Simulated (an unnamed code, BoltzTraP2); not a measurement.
**CsKCl2 (invented, CuAu-ordered zincblende type): band edges, effective masses and transport**

Aim: where do the bands of CsKCl2 (invented, CuAu-ordered zincblende type) have their extrema, how heavy are electrons and holes, and what Seebeck coefficient follows?

Method: DFT PBE, scalar-relativistic, plane waves, PAW, in the unnamed code.

### 1. Set-up

The structure is tetragonal, space group P-4m2 (No. 115). Conventional cell: a = 5.234 Å, b = 5.234 Å, c = 7.402 Å, α = 90.00°, β = 90.00°, γ = 90.00°. K has 4 Cl at 3.20 Å nearest. Nearest to Cs lie 4 Cl at 3.20 Å. Nearest to Cl lie 2 K at 3.20 Å and 2 Cs at 3.20 Å. Farther neighbours and most contacts between anions are not listed.

### 2. A first look on a coarse mesh

A cheap first run: it tells metal from semiconductor and sets the mesh and the occupations of what follows.

The input, input.yaml:

```yaml
crystal:
  lattice:
    - [5.23374, 0.0, 0.0]
    - [0.0, 5.23374, 0.0]
    - [0.0, 0.0, 7.40163]
  atoms:
    - { symbol: K, position: [0.0, 0.0, 0.0] }
    - { symbol: Cs, position: [0.5, 0.5, 0.5] }
    - { symbol: Cl, position: [0.0, 0.5, 0.25] }
    - { symbol: Cl, position: [0.5, 0.0, 0.75] }
kpoints:
  mp_grid: { grid: [4, 4, 4] }
hamiltonian:
  xc: pbe
scf:
  occupations: { method: gaussian, width: 0.1 }
output:
  forces: true
  stress: true
  eigenvalues: true
```

Launch:

```
dft run input.yaml --threads 2 --pin off --max-ram 5120MiB --backend cpu --events-out ev --progress --plain --runs-dir out
```

Numbers of over 12 decimals in the logs are rounded to 6 here.

The log of the run:

```text
Engine: dft, x86_64-unknown-linux-gnu
Pseudopotentials: kind: paw
Pseudopotential: K, paw, valence charge 9, recommended cutoff 420 eV (normal), K.paw
Pseudopotential: Cs, paw, valence charge 9, recommended cutoff 420 eV (normal), Cs.paw
Pseudopotential: Cl, paw, valence charge 7, recommended cutoff 420 eV (normal), Cl.paw
Functional definition: PBE
  parameter kappa = 0.804
  parameter beta = 0.066725
  exchange = pbe_x(kappa = kappa, mu = beta*pi^2/3)
  correlation = pbe_c(beta = beta)
Crystal: 4 atoms, lattice volume = 202.746 Å³
Basis set: ecut = 420 eV, 3953 PW (Γ), exchange–correlation on 72×72×100 points (8 copies of the dense FFT grid, shifted against one another)
Bands: 20, of which v1, the nominal top of the filled ones, is band 16 counted from 1 (15 counted from 0)
Symmetry: 8 space group operations
Space group: P-4m2 (ITA 115), of the structure as read, at distance tolerance 5.9e-5 Å
k-points: 18 of 64 (time reversal used)
Non-local potential: K, projectors of the file, l = 0: 3, l = 1: 2, l = 2: 2
Non-local potential: Cs, projectors of the file, l = 0: 3, l = 1: 2, l = 2: 2, l = 3: 2
Non-local potential: Cl, projectors of the file, l = 0: 2, l = 1: 2, l = 2: 2
PAW form: soft (Blöchl's): semilocal exchange-correlation on the pseudo side does not see the compensation charge
PAW one-centre angular grid: K, 110 points (default); XC on 64 Gauss nodes
PAW one-centre angular grid: Cs, 194 points (default); XC on 64 Gauss nodes
PAW one-centre angular grid: Cl, 110 points (default); XC on 64 Gauss nodes
Initial density: superposition of atomic densities (neutral atoms: chi_scale 0, normalization atom), corrected by the library's trained network
Initial wavefunctions: pseudopotential atomic-orbital guess
Functional: x = pbe(κ = 0.804, μ = 0.219515), c = pbe(β = 0.066725)
SCF iter   1: F=—  HF=-9374.949509 eV  |F-HF|=—  |Δ(HF+E_count)|=         —  Δρ=4.32e-4  dr2=8.83e-4  ethr=1.77e-3  ⟨swp⟩=7.8  Hψ=2065  notcnv=0
preconditioner: auto → Resta (q_TF=auto, 2.006 Å⁻¹)  ε∞=2.3  [insulator: Δε(μ)=4.256 eV  Ē_g=12.024 eV  σ=0.100 eV  W_gap=1.00  n_scr=28 (ndim 8)  ℏωp=13.8 eV  f_vac=0.313  D(μ)=0.00/eV (n_scr^D=0)  ε∞_Penn≈2.3]
SCF iter   2: F=—  HF=-9374.948090 eV  |F-HF|=—  |Δ(HF+E_count)|=   1.42e-3  Δρ=2.08e-4  dr2=2.33e-4  ethr=2.76e-6  ⟨swp⟩=2.1  Hψ=792  notcnv=0
SCF iter   3: F=—  HF=-9374.948025 eV  |F-HF|=—  |Δ(HF+E_count)|=   6.47e-5  Δρ=9.58e-5  dr2=2.44e-5  ethr=7.29e-7  ⟨swp⟩=2.0  Hψ=576  notcnv=0
SCF iter   4: F=—  HF=-9374.948011 eV  |F-HF|=—  |Δ(HF+E_count)|=   1.41e-5  Δρ=2.42e-5  dr2=2.90e-6  ethr=7.61e-8  ⟨swp⟩=2.1  Hψ=610  notcnv=0
SCF iter   5: F=—  HF=-9374.948012 eV  |F-HF|=—  |Δ(HF+E_count)|=   9.47e-7  Δρ=6.45e-6  dr2=1.38e-7  ethr=9.05e-9  ⟨swp⟩=2.1  Hψ=488  notcnv=0
SCF iter   6: F=-9374.948012 eV  HF=-9374.948012 eV  |F-HF|=5.58e-9  |Δ(HF+E_count)|=   1.54e-7  Δρ=1.37e-6  dr2=5.62e-9  ethr=3.13e-10  ⟨swp⟩=6.8  Hψ=1779  notcnv=0
SCF 1 converged in 6 iterations: F = -9374.948012 eV  dr2 = 5.62e-9
  greatest PAW one-centre occupation: 0.987 electrons in one spin orbital (limit 2), on the K atom at site 0 (counted from 0), in its partial waves of l = 0
SCF converged after 6 iterations
Free energy (F): -9374.948012 eV
Harris-Foulkes:  -9374.948012 eV  (|F-HF|=5.58e-9)
Internal energy: -9374.948012 eV  (E = F + TS)
E sigma→0 (E₀):  -9374.948012 eV
Fermi energy:    1.441226 eV
--- Per-component energies (eV) ---
  E_band       = -272.604727
  E_kinetic    = 720.342711
  E_local      = -1780.518964  (includes V_loc(G=0)·N_el)
  E_nonlocal   = 99.619791
  E_hartree    = 634.432516
  E_xc         = -525.556201
  E_vxc        = -537.648822  (∫ρ·V_xc dr)
  E_paw        = -7167.127455  (= ΣΔE_a)
  E_vpaw       = -43.264954  (= ΣTr[D̂ρ^β])
  E_aug_tail   = 0.000175  (compensation charges beyond the density's cutoff)
  E_ewald      = -1356.140584
  E_smearing   = -0.000000  (= −TS)
  E_closure    = 0.000000  (closes the sum)
  Σ components = -9374.948012   (vs F -9374.948012, Δ=0.00e0)
--- Forces (eV/Å), atoms counted from 1 ---
  atom   1  K     -0.00000000     0.00000000     0.00000000
  atom   2  Cs     0.00000000     0.00000000     0.00000000
  atom   3  Cl    -0.00000000     0.00000000    -0.51635294
  atom   4  Cl     0.00000000     0.00000000     0.51635294
  max |Σ_I F_I| component: 9.76e-19 eV/Å
--- Stress (GPa, compression-positive) ---
        0.461898       0.000000       0.000000
        0.000000       0.461898       0.000000
        0.000000       0.000000       0.463863
  P = ⅓ Tr σ = 0.4626 GPa (4.626 kbar)
--- Band table (eV; the first three rows and the last of 18) ---
  k-point 0: bands = [... 12 lower, -1.1174, -1.1021, -0.8755, -0.8755, 3.5855, 5.4108, 5.9396, 7.5197]
  k-point 1: bands = [... 12 lower, -1.1180, -1.1180, -0.8766, -0.8766, 3.8839, 5.3546, 5.8982, 6.9980]
  k-point 2: bands = [... 12 lower, -1.1187, -1.1187, -0.8777, -0.8777, 4.6369, 4.6639, 6.1830, 6.2970]
  k-point 17: bands = [... 12 lower, -1.1395, -0.8923, -0.8923, -0.8153, 5.4523, 5.4523, 5.8271, 6.1982]
```

Elapsed: 2.1 s, on 2 threads of Intel Xeon Platinum 8488C (Sapphire Rapids), shared host; peak memory 0.46 GiB; 4.1 s of CPU time.

A gap read on the k-mesh alone can miss the band edges.

This step gave:

| Item | Value |
| --- | --- |
| free energy | -9374.9480 eV |
| pressure | 0.4626 GPa |
| energy per atom | -2343.7370 eV |
| volume per atom | 50.69 Å³ |
| VBM k | -0.5, -0.5, 0 |
| CBM k | 0, 0, 0 |
| gap on the ground-state mesh | 4.289 eV |
| direct gap on the ground-state mesh | 4.461 eV |

Force by atom:

| atom | x (eV/Å) | y (eV/Å) | z (eV/Å) | size |
| --- | --- | --- | --- | --- |
| K1 | 0.000 | 0.000 | 0.000 | 0.000 |
| Cs2 | 0.000 | 0.000 | 0.000 | 0.000 |
| Cl3 | 0.000 | 0.000 | -0.516 | 0.516 |
| Cl4 | 0.000 | 0.000 | 0.516 | 0.516 |

The cell starts near rest (0.5 GPa), and the mesh shows a gap of 4.29 eV.

### 3. Relaxation

Gaps and masses hang on the geometry, which is therefore relaxed at this level first.

input.yaml, the sections that differ from step 2:

```yaml
kpoints:
  mp_grid: { grid: [6, 6, 4] }
scf:
  occupations: { method: gaussian, width: 0.02 }
relax:
  adjacent_minimum: "off"
  f_tol: 0.005
  max_steps: 80
  cell: { stress_tol: 0.05 }
# crystal, hamiltonian, output: as in step 2
```

The log of the run:

```text
[...]
Crystal: 4 atoms, lattice volume = 202.746 Å³
Basis set: ecut = 420 eV, 3953 PW (Γ), exchange–correlation on 72×72×100 points (8 copies of the dense FFT grid, shifted against one another)
Bands: 20, of which v1, the nominal top of the filled ones, is band 16 counted from 1 (15 counted from 0)
Symmetry: 8 space group operations
[...]
k-points: 30 of 144 (time reversal used)
[...]
SCF iter   1: F=—  HF=-9374.949579 eV  |F-HF|=—  |Δ(HF+E_count)|=         —  Δρ=4.31e-4  dr2=8.73e-4  ethr=1.77e-3  ⟨swp⟩=9.1  Hψ=3716  notcnv=0
[...]
SCF iter   6: F=-9374.948016 eV  HF=-9374.948016 eV  |F-HF|=5.48e-9  |Δ(HF+E_count)|=   1.47e-7  Δρ=1.33e-6  dr2=5.14e-9  ethr=3.13e-10  ⟨swp⟩=6.0  Hψ=2760  notcnv=0
SCF 1 converged in 6 iterations: F = -9374.948016 eV  dr2 = 5.14e-9
[...]
relax step   1: F+E_penalty+E_count = -9374.94801581 eV  Δ(F+E_penalty+E_count) = +0.000e0 eV  max|allowed force component| = 5.164e-1 eV/Å  Δτ_max = 0.0000 Å  P = +0.463 GPa  Ω = 202.746 Å³  (6 SCF iters, dr2 threshold 1.00e-7 eV, accepted)
Crystal: 4 atoms, lattice volume = 206.981 Å³
Basis set: ecut = 420 eV, 4129 PW (Γ), exchange–correlation on 72×72×100 points (8 copies of the dense FFT grid, shifted against one another)
[...]
iter 1 solved again at ethr=1.20e-4 eV; its pass at ethr=3.10e-3 eV (dr2=3.83e-2 eV) is discarded
[...]
SCF iter   6: F=-9375.060713 eV  HF=-9375.060713 eV  |F-HF|=3.69e-8  |Δ(HF+E_count)|=   3.88e-7  Δρ=5.74e-6  dr2=9.09e-8  ethr=1.25e-9  ⟨swp⟩=7.8  Hψ=3087  notcnv=0
SCF 2 converged in 6 iterations: F = -9375.060713 eV  dr2 = 9.09e-8
relax step   2: F+E_penalty+E_count = -9375.06071307 eV  Δ(F+E_penalty+E_count) = -1.127e-1 eV  max|allowed force component| = 1.199e-1 eV/Å  Δτ_max = 0.1709 Å  P = -0.020 GPa  Ω = 206.981 Å³  energy of the carried Pulay correction = -1.514e-5 eV  (6 SCF iters, dr2 threshold 4.00e-7 eV, accepted)
Crystal: 4 atoms, lattice volume = 206.422 Å³
Basis set: ecut = 420 eV, 4049 PW (Γ), exchange–correlation on 72×72×100 points (8 copies of the dense FFT grid, shifted against one another)
[...]
SCF iter   5: F=-9375.067856 eV  HF=-9375.067856 eV  |F-HF|=5.04e-8  |Δ(HF+E_count)|=   3.45e-7  Δρ=7.20e-6  dr2=1.46e-7  ethr=1.25e-9  ⟨swp⟩=7.9  Hψ=3153  notcnv=0
SCF 3 converged in 5 iterations: F = -9375.067856 eV  dr2 = 1.46e-7
relax step   3: F+E_penalty+E_count = -9375.06785579 eV  Δ(F+E_penalty+E_count) = -7.143e-3 eV  max|allowed force component| = 8.853e-3 eV/Å  Δτ_max = 0.0537 Å  P = -0.037 GPa  Ω = 206.422 Å³  energy of the carried Pulay correction = -1.316e-5 eV  (5 SCF iters, dr2 threshold 4.00e-7 eV, accepted)
[...]
relax step   4: F+E_penalty+E_count = -9375.06798453 eV  Δ(F+E_penalty+E_count) = -1.287e-4 eV  max|allowed force component| = 7.783e-4 eV/Å  Δτ_max = 0.0051 Å  P = -0.016 GPa  Ω = 205.899 Å³  energy of the carried Pulay correction = -1.130e-5 eV  (5 SCF iters, dr2 threshold 4.90e-9 eV, accepted)
[...]
SCF iter   1: F=—  HF=-9375.067974 eV  |F-HF|=—  |Δ(HF+E_count)|=         —  Δρ=7.45e-6  dr2=7.33e-9  ethr=3.24e-7  ⟨swp⟩=3.1  Hψ=5425  notcnv=0
eigensolver tolerance schedule: the retry pair's looser diagonalisation over-reported the residual by 14128.29 of it (diagonalisation noise at an unbounded share of the residual, at the tolerance the schedule requests for it); recorded, not acted on — ethr = c·dr2/N_el stays at c = 1.0e-1
[...]
SCF iter   2: F=—  HF=-9375.067992 eV  |F-HF|=—  |Δ(HF+E_count)|=   1.80e-5  Δρ=3.71e-6  dr2=2.22e-9  ethr=2.29e-11  ⟨swp⟩=3.3  Hψ=1473  notcnv=0
[...]
SCF iter   4: F=-9375.067997 eV  HF=-9375.067997 eV  |F-HF|=4.64e-10  |Δ(HF+E_count)|=   8.21e-8  Δρ=1.20e-7  dr2=3.02e-11  ethr=1.00e-12  ⟨swp⟩=3.6  Hψ=2718  notcnv=0
SCF 5 converged in 4 iterations: F = -9375.067997 eV  dr2 = 3.02e-11
relax step   5: F+E_penalty+E_count = -9375.06799654 eV  Δ(F+E_penalty+E_count) = -1.201e-5 eV  max|allowed force component| = 7.840e-4 eV/Å  Δτ_max = 0.0000 Å  P = -0.016 GPa  Ω = 205.899 Å³  stress off target by 2.06e-2 GPa  SCF on the basis re-selected at this cell (its energy is not comparable with the rows above)  (4 SCF iters)
basis re-selected at this cell: Δ(F+E_penalty+E_count) = -1.201e-5 eV, ΔP = +0.000 GPa vs the last step (what re-selecting the basis moved, of the pressure what is left beyond the Pulay correction that the steps carried, after the strain that the cell walked since its last selection, with what the two solves' SCF thresholds leave and, on support functions, any second-order correction that the steps lacked; it is no m [...]
SCF converged after 4 iterations
Free energy (F): -9375.067997 eV
[...]
Internal energy: -9375.067997 eV  (E = F + TS)
E sigma→0 (E₀):  -9375.067997 eV
Fermi energy:    1.342504 eV
[...]
--- Forces (eV/Å), atoms counted from 1 ---
  atom   1  K      0.00000000     0.00000000     0.00000000
  atom   2  Cs     0.00000000     0.00000000     0.00000000
  atom   3  Cl    -0.00000000    -0.00000000     0.00078403
  atom   4  Cl    -0.00000000    -0.00000000    -0.00078403
  max |Σ_I F_I| component: 1.14e-18 eV/Å
--- Stress (GPa, compression-positive) ---
       -0.013166      -0.000000      -0.000000
       -0.000000      -0.013166      -0.000000
       -0.000000      -0.000000      -0.020627
  P = ⅓ Tr σ = -0.0157 GPa (-0.157 kbar)
--- Band table (eV; the first three rows and the last of 30) ---
  k-point 0: bands = [... 12 lower, -1.1345, -1.0940, -0.9776, -0.9776, 3.4891, 5.2146, 5.6925, 7.3625]
  k-point 1: bands = [... 12 lower, -1.1392, -1.1392, -0.9744, -0.9744, 3.7763, 5.1931, 5.6634, 6.8805]
  k-point 2: bands = [... 12 lower, -1.1437, -1.1437, -0.9714, -0.9714, 4.3527, 4.7193, 5.9485, 6.1434]
  k-point 29: bands = [... 12 lower, -1.1181, -0.9897, -0.9782, -0.9782, 5.2787, 5.3723, 5.3723, 6.5782]
--- Relaxed structure (4 steps of the walk, 4 accepted, 1 SCFs on fresh bases) ---
  F+E_penalty+E_count = -9375.06799654 eV   max|allowed force component| = 7.840e-4 eV/Å   (the final SCF, on the basis selected at the relaxed cell)
  cell:  # Å, volume = 205.8990 Å³
    - [5.256236, 0, 0]
    - [0, 5.256236, 0.0]
    - [0, 0.0, 7.452542]
  atoms:
    - { symbol: K, position: [0, 0, 2.050741581894402e-19] }
    - { symbol: Cs, position: [0.5, 0.5, 0.5] }
    - { symbol: Cl, position: [0, 0.5, 0.218965] }
    - { symbol: Cl, position: [0.5, 0, 0.781035] }
```

The job ended after 21 s (2 threads; peak memory 0.54 GiB).

The steps of the relaxation:

| step | energy less that of the first step (eV) | largest force component (eV/Å) | pressure (GPa) | volume (Å³) |
| --- | --- | --- | --- | --- |
| 1 | 0.0000 | 0.5164 | 0.46 | 202.75 |
| 2 | -0.1127 | 0.1199 | -0.02 | 206.98 |
| 3 | -0.1198 | 0.0089 | -0.04 | 206.42 |
| 4 | -0.1200 | 0.0008 | -0.02 | 205.90 |
| 5* | -0.1200 | 0.0008 | -0.02 | 205.90 |

Relaxation steps marked * repeat the geometry before them on a plane-wave basis chosen anew for their cell, so energy and pressure can jump there.

The run keeps the 8 symmetry operations that it works with, so distortions that break them were not tested.

| conventional cell, symmetrised | before | after | change |
| --- | --- | --- | --- |
| a (Å) | 5.234 | 5.256 | +0.4 % |
| b (Å) | 5.234 | 5.256 | +0.4 % |
| c (Å) | 7.402 | 7.453 | +0.7 % |
| volume (Å³/atom) | 50.69 | 51.47 | +1.6 % |

The atoms that moved most (Å, as changes of fractional coordinates times the final cell):

| atom | dx | dy | dz | length |
| --- | --- | --- | --- | --- |
| Cl3 | 0.000 | 0.000 | -0.231 | 0.231 |
| Cl4 | 0.000 | 0.000 | 0.231 | 0.231 |

This step gave:

* free energy: -9375.0680 eV
* pressure: -0.01565 GPa
* energy per atom: -2343.7670 eV
* volume per atom: 51.47 Å³
* gap on the ground-state mesh: 4.293 eV
* direct gap on the ground-state mesh: 4.467 eV

The relaxation ends with a largest force component of 7.8e-4 eV/Å and a pressure of -0.02 GPa.

### 4. Tight relaxation

The runs that follow take small differences, which need a base closer to rest than an ordinary relaxation gives.

input.yaml, the sections that differ from step 3:

```yaml
crystal:
  lattice:
    - [5.2562362826, 0.0, 0.0]
    - [0.0, 5.2562362826, 0.0]
    - [0.0, 0.0, 7.4525417808]
  atoms:
    - { symbol: K, position: [0.0, 0.0, 0.0] }
    - { symbol: Cs, position: [0.5, 0.5, 0.5] }
    - { symbol: Cl, position: [0.0, 0.5, 0.2189647359] }
    - { symbol: Cl, position: [0.5, 0.0, 0.7810352641] }
scf:
  occupations: { method: fixed }
relax:
  adjacent_minimum: "off"
  f_tol: 0.001
  max_steps: 60
  cell: { stress_tol: 0.01 }
# kpoints, hamiltonian, output: as in step 3
```

The log of the run:

```text
[...]
Crystal: 4 atoms, lattice volume = 205.899 Å³
Basis set: ecut = 420 eV, 4033 PW (Γ), exchange–correlation on 72×72×100 points (8 copies of the dense FFT grid, shifted against one another)
Bands: 20, of which v1, the nominal top of the filled ones, is band 16 counted from 1 (15 counted from 0)
Symmetry: 8 space group operations
[...]
--- Relaxed structure (3 steps of the walk, 3 accepted, 1 SCFs on fresh bases) ---
[...]
cell:  # Å, volume = 205.5213 Å³
    - [5.254470, 0.0, 0]
    - [0.0, 5.254470, 0.0]
    - [0, 0.0, 7.443875]
  atoms:
    - { symbol: K, position: [0, 0.0, 0] }
    - { symbol: Cs, position: [0.500000, 0.500000, 0.500000] }
    - { symbol: Cl, position: [0, 0.500000, 0.218910] }
    - { symbol: Cl, position: [0.500000, 0.0, 0.781090] }
[key lines of the parts left out:]
SCF converged after 5 iterations
Free energy (F): -9375.068017 eV
Fermi energy:    -0.795105 eV
P = ⅓ Tr σ = 0.0017 GPa (0.017 kbar)
```

The job ended after 16 s (2 threads; peak memory 0.52 GiB; 31 s of CPU time).

Step by step:

| step | energy less that of the first step (eV) | largest force component (eV/Å) | pressure (GPa) | volume (Å³) |
| --- | --- | --- | --- | --- |
| 1 | 0.0000 | 0.0008 | -0.02 | 205.90 |
| 2 | 0.0000 | 0.0001 | -0.01 | 205.76 |
| 3 | 0.0000 | 0.0004 | 0.00 | 205.52 |
| 4* | 0.0000 | 0.0004 | 0.00 | 205.52 |

Relaxation steps marked * repeat the geometry before them on a plane-wave basis chosen anew for their cell, so energy and pressure can jump there.

The run keeps the 8 symmetry operations that it works with, so distortions that break them were not tested.

| conventional cell, symmetrised | before | after | change |
| --- | --- | --- | --- |
| a (Å) | 5.256 | 5.254 | -0.0 % |
| b (Å) | 5.256 | 5.254 | -0.0 % |
| c (Å) | 7.453 | 7.444 | -0.1 % |
| volume (Å³/atom) | 51.47 | 51.38 | -0.2 % |

Final coordinates:

```xyz
4
Lattice="5.2545 0.0000 0.0000 0.0000 5.2545 0.0000 0.0000 0.0000 7.4439" Properties=species:S:1:pos:R:3 pbc="T T T"
K     0.0000    0.0000    0.0000
Cs    2.6272    2.6272    3.7219
Cl    0.0000    2.6272    1.6295
Cl    2.6272    0.0000    5.8143
```

Numbers from this step:

| Property | Result |
| --- | --- |
| pressure | 0.001748 GPa |
| volume per atom | 51.38 Å³ |
| gap on the ground-state mesh | 4.295 eV |
| direct gap on the ground-state mesh | 4.470 eV |

The cell shrank by 0.2 % in volume.

(Continued in part 2 of 3.)

[Launcher and loader lines and one remark on files are left out of these logs.]

[Logs are printed without paths, hosts, clocks, repeated set-up lines and the standing remarks that a program may print on its own settings, such as how far it seeks lower states.]

[Hosts, paths, dates, database ids (printed as entryN), source tags and the programs' standing remarks are cut or masked in the printed files.]
